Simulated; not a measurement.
# KZnIF2 (built on the sites of a database entry of KZnF3), mode at q = (-0.5, -0.5, -0.5) of 188.6i cm⁻¹, pattern of space group no. 140: energy from the parent against largest atomic shift, fitted and tested on a withheld row

System: KZnIF2 (built on the sites of a database entry of KZnF3), mode at q = (-0.5, -0.5, -0.5) of 188.6i cm⁻¹, pattern of space group no. 140, 2 K, 2 Zn, 4 F and 2 I in the cell. Cell as run: a = 6.197, b = 6.197, c = 6.894 Å, angles 116.7, 63.3, 90.0°, 10 atoms. From the study “What KZnIF2 (built on the sites of a database entry of KZnF3) distorts into”.

Method: DFT PBEsol, scalar-relativistic, plane waves, PAW. Settings shared by all rows: cutoff 420 eV. Of the 2 patterns followed to their end from this parent, this one reaches the lowest energy. Another end point lies within 1 meV/atom; how such a difference moves with mesh and cutoff was not tested. Each path keeps the symmetry of its pattern, so a lower phase may lie along a pattern not tried. The q mesh stands for a supercell only 8.8 Å across, so branches between the solved wavevectors are rough. The volume moved by more than a tenth on the k mesh of the start, so the energy gain is rough. Spin-orbit coupling is left out, which can matter for the heavy elements here. The starting cell was built on a prototype and not taken from a measurement, so the phase need not exist.

The table, with one value held back:

```tsv
largest atomic shift (Å)	energy from the parent (meV/atom)
0	0.00
0.04	?
0.08	-3.03
0.14	-8.38
0.22	-15.91
0.32	-14.70
0.45	43.10
```

Q: Choose a law, fit it, and give the withheld energy from the parent (largest atomic shift = 0.04 Å).

**Law.** Measured from the parent, where it is zero, the energy is expanded in even powers of the amplitude, as for a mode whose two signs are alike. In symbols, E = c2 u² + c4 u⁴ + c6 u⁶, with energy from the parent in meV/atom.

**Fit.** Least squares on 5 rows gives c2 = -491.744, c4 = 3320.53 and c6 = 784.601.

```tsv
largest atomic shift (Å)	computed	fit	computed − fit
0.08	-3.03	-3.011	-0.019
0.14	-8.38	-8.357	-0.023
0.22	-15.91	-15.933	0.023
0.32	-14.70	-14.694	-0.006
0.45	43.10	43.099	0.001
```

The quadratic term is negative, so the parent is unstable along this mode; the fit's minimum lies at u = 0.269 Å, 17.9 meV/atom down.

**Prediction.** At largest atomic shift = 0.04 Å the law predicts -0.778 meV/atom. The computed value is -0.78 meV/atom, within one unit of its last digit of the prediction. The row lies between zero, where the law vanishes, and the first fitted row, so this is an interpolation. The miss is of the size of the rounding of the printed values.

Wall times in the study that this comes from, which may hold more runs than are used here (PBEsol, KZnIF2, cutoff 420 eV), all on 8 threads of Arm Neoverse V2, shared host:

| run | atoms | k-mesh | q-mesh | runs | wall time |
| --- | --- | --- | --- | --- | --- |
| SCF | 5 | 4×4×4 | – | 1 | 0.63 s |
| cell relaxation | 5 | 6×6×6 | – | 1 | 11 s |
| cell relaxation | 5 | 6×4×6 | – | 2 | 2.5 to 3.4 s each |
| DFPT phonons | 5 | 6×4×6 | – | 1 | 43 s |
| DFPT phonons | 5 | 6×4×6 | 2×2×2 | 1 | 1.8 min |
| SCF | 10 | 4×4×4 | – | 7 | 1.5 to 1.6 s each |

[Logs are printed without paths, hosts, clocks, repeated set-up lines and the standing remarks that a program may print on its own settings, such as how far it seeks lower states.]

[Hosts, paths, dates, database ids (printed as entryN), source tags and the programs' standing remarks are cut or masked in the printed files.]
